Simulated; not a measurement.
# Al(111) + 1 ML Se (top) / vacuum / Al(111): current against voltage, part 2 of 2

How does Al(111) + 1 ML Se (top) / vacuum / Al(111) conduct as the bias rises, and where does the voltage fall?

unnamed code; plane-wave DFT, PBE, PAW files; relaxation of a short slab with its outermost layers held (the session's first sound run).

So far. Step 2 (Relaxing the junction's middle): The largest force component on a free atom ends at 0.0052 eV/Å, under the tolerance of 0.03, after 4 steps.

### Step 3. Current against voltage

Bulk layers are now laid under and over the relaxed middle, so that the leads repeat exactly. The density is solved on a 8×8 mesh with one point along the slab's normal, since vacuum closes the cell; the transmission takes a finer 18×18 mesh, because tunnelling weighs small parts of the zone. The current is taken at 300 K, and the energy step of 0.036 eV resolves that Fermi function; the density is filled with the wider smearing of 0.1 eV, which the coarser mesh needs. The outer part of each lead acts as a reservoir. Both signs of the bias are run because the two electrodes differ.

This step: plane-wave DFT, PBE, PAW files; density and current solved under bias between two reservoirs (Landauer), middle relaxed in a short slab, bulk layers laid on.

System of this step: Al(111) + 1 ML Se (top) / vacuum / Al(111). The cell holds 28 atoms: 27 Al and 1 Se. Cell: a = 2.862 Å, b = 2.862 Å, c = 78.945 Å, α = 90.0°, β = 90.0°, γ = 120.0°. It derives from Al. Regions: left lead, 15 atoms (14 Al and 1 Se); right lead, 13 atoms (13 Al). Vacuum lies along c.

Contents of input.yaml:

```yaml
crystal:
  lattice:
    - [2.862347037, 0.0, 0.0]
    - [-1.4311735185, 2.4788652485, 0.0]
    - [0.0, 0.0, 78.9445766775]
  atoms:
    - { symbol: Al, position: [0.6666666667, 0.3333333333, 0.0886698022] }
    - { symbol: Al, position: [0.0, 0.0, 0.1182740723] }
    - { symbol: Al, position: [0.3333333333, 0.6666666667, 0.1478783424] }
    - { symbol: Al, position: [0.6666666667, 0.3333333333, 0.1774826125] }
    - { symbol: Al, position: [0.0, 0.0, 0.2070868825] }
    - { symbol: Al, position: [0.3333333333, 0.6666666667, 0.2366911526] }
    - { symbol: Al, position: [0.6666666667, 0.3333333333, 0.2662954227] }
    - { symbol: Al, position: [0.0, 0.0, 0.2958996928] }
    - { symbol: Al, position: [0.3333333333, 0.6666666667, 0.3255039628] }
    - { symbol: Al, position: [0.6666666667, 0.3333333333, 0.3551082329] }
    - { symbol: Al, position: [0.0, 0.0, 0.384712503] }
    - { symbol: Al, position: [0.3333333333, 0.6666666667, 0.4143167731] }
    - { symbol: Al, position: [0.6666666667, 0.3333333333, 0.4449339744] }
    - { symbol: Al, position: [0.0, 0.0, 0.475709313] }
    - { symbol: Se, position: [0.0, 0.0, 0.5088904227] }
    - { symbol: Al, position: [0.0, 0.0, 0.5546927601] }
    - { symbol: Al, position: [0.3333333333, 0.6666666667, 0.5856832269] }
    - { symbol: Al, position: [0.6666666667, 0.3333333333, 0.615287497] }
    - { symbol: Al, position: [0.0, 0.0, 0.6448917671] }
    - { symbol: Al, position: [0.3333333333, 0.6666666667, 0.6744960372] }
    - { symbol: Al, position: [0.6666666667, 0.3333333333, 0.7041003072] }
    - { symbol: Al, position: [0.0, 0.0, 0.7337045773] }
    - { symbol: Al, position: [0.3333333333, 0.6666666667, 0.7633088474] }
    - { symbol: Al, position: [0.6666666667, 0.3333333333, 0.7929131175] }
    - { symbol: Al, position: [0.0, 0.0, 0.8225173875] }
    - { symbol: Al, position: [0.3333333333, 0.6666666667, 0.8521216576] }
    - { symbol: Al, position: [0.6666666667, 0.3333333333, 0.8817259277] }
    - { symbol: Al, position: [0.0, 0.0, 0.9113301978] }
kpoints:
  mp_grid: { grid: [8, 8, 1] }
hamiltonian:
  xc: pbe
scf:
  occupations: { method: fermi_dirac, width: 0.1 }
  max_iter: 80
output:
  current_voltage:
    leads: [[4, 5], [22, 23]]
    bias: [0.5, -0.5, 1.0, -1.0]
    kmesh: [18, 18]
    de: 0.036
    electrode_ends: [14, 15]
  write_potential: true
  write_density: true
  volumetric_format: npy
  elf: true
```

Run with:

```bash
dft run input.yaml --threads 8 --pin off --max-ram 14336MiB --backend cpu --events-out ev --progress --plain --runs-dir out
```

Numbers of over 12 decimals in the logs are rounded to 6 here.

Output:

```text
[...]
Crystal: 28 atoms, lattice volume = 560.141 Å³
Basis set: ecut = 420 eV, 10979 PW (Γ)
Bands: 77, of which v1, the nominal top of the filled ones, is band 49 counted from 1 (48 counted from 0)
Symmetry: 6 space group operations
[...]
k-points: 10 of 64 (time reversal used)
[...]
SCF iter   1: F=—  HF=-19980.948895 eV  |F-HF|=—  |Δ(HF+E_count)|=         —  Δρ=6.51e-3  dr2=2.15e2  ethr=1.77e-3  ⟨swp⟩=13.0  Hψ=4924  notcnv=0  defer=33
[...]
SCF iter   8: F=-19980.484765 eV  HF=-19980.484765 eV  |F-HF|=1.67e-9  |Δ(HF+E_count)|=   1.07e-8  Δρ=4.05e-7  dr2=3.21e-9  ethr=1.03e-10  ⟨swp⟩=45.9  Hψ=5052  notcnv=0
SCF 1 converged in 8 iterations: F = -19980.484765 eV  dr2 = 3.21e-9
[...]
bias +0 V, iteration  1: dr2 4.03e-2 eV, mean Fermi level 6.0543 eV
bias +0 V, iteration  2: dr2 2.08e-4 eV, mean Fermi level 6.0576 eV
bias +0 V, iteration  3: dr2 4.44e-5 eV, mean Fermi level 6.0574 eV
bias +0 V, iteration  4: dr2 1.68e-6 eV, mean Fermi level 6.0575 eV
bias +0 V, iteration  5: dr2 8.55e-7 eV, mean Fermi level 6.0576 eV
bias +0 V, iteration  6: dr2 9.77e-9 eV, mean Fermi level 6.0576 eV
bias +0.5 V, iteration  1: dr2 1.73e2 eV, mean Fermi level 6.0217 eV
bias +0.5 V, iteration  2: dr2 7.92e0 eV, mean Fermi level 6.0363 eV
bias +0.5 V, iteration  3: dr2 1.51e-1 eV, mean Fermi level 6.0428 eV
bias +0.5 V, iteration  4: dr2 6.64e-4 eV, mean Fermi level 6.0431 eV
bias +0.5 V, iteration  5: dr2 1.72e-4 eV, mean Fermi level 6.0431 eV
bias +0.5 V, iteration  6: dr2 1.01e-3 eV, mean Fermi level 6.0427 eV
bias +0.5 V, iteration  7: dr2 2.22e-4 eV, mean Fermi level 6.0430 eV
bias +0.5 V, iteration  8: dr2 6.78e-6 eV, mean Fermi level 6.0429 eV
bias +0.5 V, iteration  9: dr2 3.22e-7 eV, mean Fermi level 6.0429 eV
bias +0.5 V, iteration 10: dr2 4.23e-8 eV, mean Fermi level 6.0429 eV
bias -0.5 V, iteration  1: dr2 1.33e-2 eV, mean Fermi level 6.0696 eV
bias -0.5 V, iteration  2: dr2 9.70e-4 eV, mean Fermi level 6.0708 eV
bias -0.5 V, iteration  3: dr2 1.74e-5 eV, mean Fermi level 6.0713 eV
bias -0.5 V, iteration  4: dr2 1.59e-6 eV, mean Fermi level 6.0715 eV
bias -0.5 V, iteration  5: dr2 1.91e-7 eV, mean Fermi level 6.0715 eV
bias -0.5 V, iteration  6: dr2 3.72e-8 eV, mean Fermi level 6.0715 eV
bias +1 V, iteration  1: dr2 3.03e-1 eV, mean Fermi level 6.0293 eV
bias +1 V, iteration  2: dr2 2.79e-2 eV, mean Fermi level 6.0275 eV
bias +1 V, iteration  3: dr2 8.15e-4 eV, mean Fermi level 6.0285 eV
bias +1 V, iteration  4: dr2 9.21e-5 eV, mean Fermi level 6.0289 eV
bias +1 V, iteration  5: dr2 1.06e-5 eV, mean Fermi level 6.0290 eV
bias +1 V, iteration  6: dr2 2.12e-6 eV, mean Fermi level 6.0292 eV
bias +1 V, iteration  7: dr2 1.29e-7 eV, mean Fermi level 6.0291 eV
bias +1 V, iteration  8: dr2 2.04e-9 eV, mean Fermi level 6.0291 eV
bias -1 V, iteration  1: dr2 1.93e-1 eV, mean Fermi level 6.0851 eV
bias -1 V, iteration  2: dr2 1.45e-2 eV, mean Fermi level 6.0852 eV
bias -1 V, iteration  3: dr2 1.82e-3 eV, mean Fermi level 6.0862 eV
bias -1 V, iteration  4: dr2 1.44e-4 eV, mean Fermi level 6.0862 eV
bias -1 V, iteration  5: dr2 9.47e-5 eV, mean Fermi level 6.0865 eV
bias -1 V, iteration  6: dr2 1.60e-6 eV, mean Fermi level 6.0864 eV
bias -1 V, iteration  7: dr2 1.18e-7 eV, mean Fermi level 6.0864 eV
bias -1 V, iteration  8: dr2 1.72e-8 eV, mean Fermi level 6.0864 eV
transmission: 164 of 1554 steps passed
transmission: 316 of 1554 steps passed
[...]
transmission: 1554 of 1554 steps passed
[...]
SCF converged after 8 iterations
Free energy (F): -19980.484765 eV
[...]
Internal energy: -19980.084933 eV  (E = F + TS)
E sigma→0 (E₀):  -19980.284849 eV
Entropy (-TS):   -0.399831 eV (-14.280 meV/atom)
Fermi energy:    6.058223 eV
[...]
--- Band table (eV; the first three rows and the last of 10) ---
  k-point 0: bands = [... 45 lower, 7.4140, 8.1896, 8.5068, 9.1973, 9.4398, 9.8711, 9.8711, 10.0090, ... 24 higher]
  k-point 1: bands = [... 45 lower, 7.7302, 7.8056, 8.5130, 8.8258, 9.2898, 9.5158, 9.7678, 10.3294, ... 24 higher]
  k-point 2: bands = [... 45 lower, 7.8577, 7.9545, 8.2063, 8.2226, 8.3143, 8.4931, 8.5106, 8.6216, ... 24 higher]
  k-point 9: bands = [... 45 lower, 4.8099, 4.9178, 4.9318, 4.9702, 5.0525, 5.0959, 5.1144, 5.3020, ... 24 higher]
--- Current–voltage curve ---
  leads      : [4, 5] from 7.00 to 32.71 and [22, 23] from 46.24 to 71.94 Å, reservoirs outside 23.36 and 55.58
  electrodes : end at 40.17 and 43.79 Å
  density    : 124 bands, filled at a thermal energy of 1.000e-1 eV; current at 300 K
  bias (V)   current (A)   every other point   every other energy   edges, levels   drop (V)   electrons moved   misfit (meV)   iterations
        +0      0.0000e0            0.0000e0             0.0000e0        0.0000e0     +0.000            0.00e0           21.4   6
      +0.5     8.8320e-6           8.6524e-6            8.8668e-6      6.8357e-10     +0.427           1.03e-2           23.6   10
      -0.5    -8.7977e-6          -8.6993e-6           -8.8179e-6      4.7400e-10     -0.432          -1.05e-2           21.1   6
        +1     1.7809e-5           1.7669e-5            1.7796e-5       5.1338e-8     +0.852           1.93e-2           23.5   8
        -1    -1.7609e-5          -1.7642e-5           -1.7595e-5      4.0843e-10     -0.870          -2.11e-2           22.1   8
  At 0 V the conductance is 1.7388e-5 S, 2.4506e14 S/m².
```

Wall time 64 s (8 threads of AMD EPYC 9R45, shared host); peak memory 3.1 GiB.

Numbers from this step:

```yaml
free_energy: -19980.4848 eV
energy_at_zero_smearing: -19980.2848 eV
fermi_energy: 6.058 eV
conductance_at_0_v: 2.45e14 S/m²
conductance_at_0_v_per_cell: 0.2244 G₀
current_at_0p5_v: 8.83e-6 A
voltage_drop_at_0p5_v: 0.4269 V
current_at_minus_0p5_v: -8.80e-6 A
voltage_drop_at_minus_0p5_v: -0.4316 V
current_at_1_v: 1.78e-5 A
voltage_drop_at_1_v: 0.8518 V
current_at_minus_1_v: -1.76e-5 A
voltage_drop_at_minus_1_v: -0.8700 V
cell_area: 7.095 Å²
i_v_at_the_lowest_positive_bias_per_cell: 0.2280 G₀
```

Cell area 7.095 Å². Table of current through one cell, I by bias:

| bias (V) | current through one cell, I (μA) |
| --- | --- |
| -1.000 | -17.6 |
| -0.500 | -8.80 |
| 0.000 | 0 |
| 0.500 | 8.83 |
| 1.000 | 17.8 |

Curves for up to five of the biases; the window between the two Fermi levels is ±V/2. The transmission per spin, zone mean by energy, zero at the mean Fermi level; read off at these points:

| energy (eV) | 0 V | 0.5 V | -0.5 V | 1 V | -1 V |
| --- | --- | --- | --- | --- | --- |
| -0.792 | - | - | - | 0.227 | 0.183 |
| -0.684 | - | - | - | 0.239 | 0.197 |
| -0.576 | - | - | - | 0.223 | 0.213 |
| -0.468 | - | 0.225 | 0.233 | 0.219 | 0.223 |
| -0.324 | - | 0.224 | 0.250 | 0.222 | 0.220 |
| -0.252 | 0.246 | 0.217 | 0.243 | 0.220 | 0.252 |
| -0.216 | 0.222 | 0.224 | 0.230 | 0.220 | 0.237 |
| -0.108 | 0.228 | 0.217 | 0.226 | 0.224 | 0.239 |
| -0.072 | 0.229 | 0.216 | 0.245 | 0.216 | 0.249 |
| 0.000 | 0.223 | 0.221 | 0.226 | 0.225 | 0.234 |
| 0.036 | 0.242 | 0.220 | 0.222 | 0.228 | 0.236 |
| 0.108 | 0.228 | 0.241 | 0.227 | 0.218 | 0.237 |
| 0.144 | 0.240 | 0.246 | 0.222 | 0.247 | 0.226 |
| 0.216 | 0.229 | 0.230 | 0.221 | 0.230 | 0.218 |
| 0.324 | - | 0.231 | 0.228 | 0.249 | 0.210 |
| 0.468 | - | 0.240 | 0.228 | 0.226 | 0.247 |
| 0.576 | - | - | - | 0.250 | 0.226 |
| 0.684 | - | - | - | 0.258 | 0.231 |
| 0.792 | - | - | - | 0.272 | 0.248 |

Open channels of the leads at 0 V, zone mean against energy, zero at the Fermi level:

| energy (eV) | channels left | channels right |
| --- | --- | --- |
| -0.288 | 1.28 | 1.28 |
| -0.252 | 1.28 | 1.28 |
| -0.216 | 1.28 | 1.28 |
| -0.180 | 1.28 | 1.28 |
| -0.144 | 1.35 | 1.35 |
| -0.108 | 1.35 | 1.32 |
| -0.072 | 1.32 | 1.32 |
| -0.036 | 1.32 | 1.32 |
| 0.000 | 1.34 | 1.34 |
| 0.036 | 1.37 | 1.37 |
| 0.072 | 1.37 | 1.37 |
| 0.108 | 1.37 | 1.37 |
| 0.144 | 1.37 | 1.37 |
| 0.180 | 1.30 | 1.30 |
| 0.216 | 1.34 | 1.37 |
| 0.252 | 1.37 | 1.37 |
| 0.288 | 1.41 | 1.41 |

The Hartree potential energy less that at 0 V, planar mean by z:

| z (Å) | 0.5 V (eV) | -0.5 V (eV) | 1 V (eV) | -1 V (eV) |
| --- | --- | --- | --- | --- |
| 5 | 0.215 | -0.224 | 0.433 | -0.444 |
| 10 | 0.233 | -0.233 | 0.468 | -0.466 |
| 15 | 0.224 | -0.226 | 0.449 | -0.452 |
| 20 | 0.209 | -0.206 | 0.418 | -0.413 |
| 25 | 0.200 | -0.199 | 0.400 | -0.403 |
| 30 | 0.200 | -0.197 | 0.399 | -0.403 |
| 35 | 0.203 | -0.203 | 0.400 | -0.404 |
| 40 | 0.232 | -0.237 | 0.420 | -0.472 |
| 45 | -0.229 | 0.231 | -0.447 | 0.457 |
| 50 | -0.223 | 0.232 | -0.447 | 0.466 |
| 55 | -0.224 | 0.231 | -0.446 | 0.465 |
| 60 | -0.240 | 0.243 | -0.476 | 0.486 |
| 65 | -0.259 | 0.256 | -0.514 | 0.514 |
| 70 | -0.263 | 0.264 | -0.528 | 0.530 |
| 75 | -0.211 | 0.197 | -0.412 | 0.397 |

Electrostatic potential energy in the ca plane at fractional y = 1.000, with atoms of Al and Se within 0.2 Å of it. With pseudopotentials it is smooth inside the atoms' cores, unlike the true potential.

Ten even steps from '0' (-12 eV) to '9' (9 eV), each cell a mean:
```
03788889999888873043047303412899830340378888
15887678988767885100268610005999862001588767
67875347886435788644689864368999986446887534
88863136775214788877899988889999998778887412
78864236876324788766789986679999987667887423
36876567887556887311478730027999974113788655
04788788998878884021057401203899850120488877
12788889999889972155037204511799830551279988
```
Columns run along c (16.0 Å, from fractional 0.39 to 0.59 of the cell; values clipped at the 3rd and 97th percentile), rows up along a (2.9 Å). Atoms in or near the plane, at fractional coordinates: Al at (0.48, 0.00), Se at (0.51, 0.00), Al at (0.55, 0.00).

ELF in the ca plane at fractional y = 1.000, with atoms of Al and Se within 0.2 Å of it. It is the smooth field of the valence electrons, not physical close to the nuclei.

Values, 5 rows by 16 columns, each cell a mean:
```
0.44 0.59 0.46 0.31 0.60 0.59 0.22 0.34 0.76 0.55 0.76 0.28 0.39 0.24 0.60 0.58
0.54 0.57 0.58 0.51 0.61 0.49 0.60 0.46 0.42 0.65 0.44 0.17 0.66 0.57 0.51 0.59
0.50 0.51 0.59 0.59 0.55 0.44 0.63 0.45 0.19 0.39 0.18 0.12 0.64 0.58 0.46 0.53
0.53 0.59 0.55 0.45 0.63 0.53 0.49 0.42 0.58 0.72 0.60 0.20 0.61 0.47 0.54 0.61
0.40 0.58 0.42 0.27 0.58 0.61 0.20 0.35 0.80 0.42 0.78 0.30 0.35 0.24 0.61 0.56
```
Columns run along c (16.0 Å, from fractional 0.39 to 0.59 of the cell), rows up along a (2.9 Å). Atoms in or near the plane, at fractional coordinates: Al at (0.48, 0.00), Se at (0.51, 0.00), Al at (0.55, 0.00).

Valence density in the ca plane at fractional y = 1.000, with atoms of Al and Se within 0.2 Å of it. It is the smooth field of the valence electrons, not physical close to the nuclei.

Values in e/Å³, 5 rows by 16 columns, each cell a mean:
```
 0  0  0  0  0  0  0  0  1 10  1  0  0  0  0  0
 0  0  0  0  0  0  0  0  0  1  0  0  0  0  0  0
 0  0  0  0  0  0  0  0  0  0  0  0  0  0  0  0
 0  0  0  0  0  0  0  0  0  1  0  0  0  0  0  0
 0  0  0  0  0  0  0  0  1 18  1  0  0  0  0  0
```
Columns run along c (16.0 Å, from fractional 0.39 to 0.59 of the cell), rows up along a (2.9 Å). Atoms in or near the plane, at fractional coordinates: Al at (0.48, 0.00), Se at (0.51, 0.00), Al at (0.55, 0.00).

The biased cycles converged, and the potential of a lead differs from one period to the next by at most 24 meV, within some hundredths of an eV as wanted.

By hand: at 1 V the transmission averages 0.229 per spin between −V/2 and V/2, so I ≈ G0 T V = 7.748×10⁻⁵ S × 0.229 × 1 V = 1.8e-5 A, against 1.8e-5 A from the program's sum.

### Step 4. Slope of the curve

This step: plane-wave DFT, PBE, PAW files; density and current solved under bias between two reservoirs (Landauer), differences of the sweep.

Table of dI/dV by differences by bias:

| bias (V) | dI/dV by differences (G0 a cell) |
| --- | --- |
| -0.750 | 0.227 |
| -0.250 | 0.227 |
| 0.250 | 0.228 |
| 0.750 | 0.232 |

Rectification, by row:

| \|V\| (V) | I(+V) / \|I(-V)\| |
| --- | --- |
| 0.5 | 1.004 |
| 1 | 1.011 |

### Step 5. Summary of results

- conductance at 0 V: 2.5e14 S/m²
- current density at -1 V: -2.48e14 A/m²
- current density at -0.5 V: -1.24e14 A/m²
- current density at 0.5 V: 1.24e14 A/m²
- current density at 1 V: 2.51e14 A/m²
- voltage drop at 1 V: 0.852 V

What this shows: The junction passes 2.5e14 A/m² at 1 V and has a conductance of 2.5e14 S/m² at 0 V. With 0.22 G0 per surface cell the junction lies between tunnelling and contact. 85.2 % of the bias falls between the cuts in the two leads at 1 V, the rest at the reservoirs. From 0.5 to 1 V in size, I/V changes by a factor of 1.0 on the positive branch (near linear) and 1.0 on the negative one (near linear). At ±1 V the two directions differ by 1.1 % (0.15 % on the half mesh), too little to show a rectification. On every other k-point the current differs by up to 2.0 % (at 0.5 V), a sign, though no proof, that the mesh serves. After relaxation the Se layer stands 2.6 Å over the lower face and 3.6 Å under the upper one. A full monolayer in a 1×1 cell is an idealisation; many of these adsorbates order at lower coverage.

[Logs are printed without paths, hosts, clocks, repeated set-up lines and the standing remarks that a program may print on its own settings, such as how far it seeks lower states.]

[Hosts, paths, dates, database ids (printed as entryN), source tags and the programs' standing remarks are cut or masked in the printed files.]
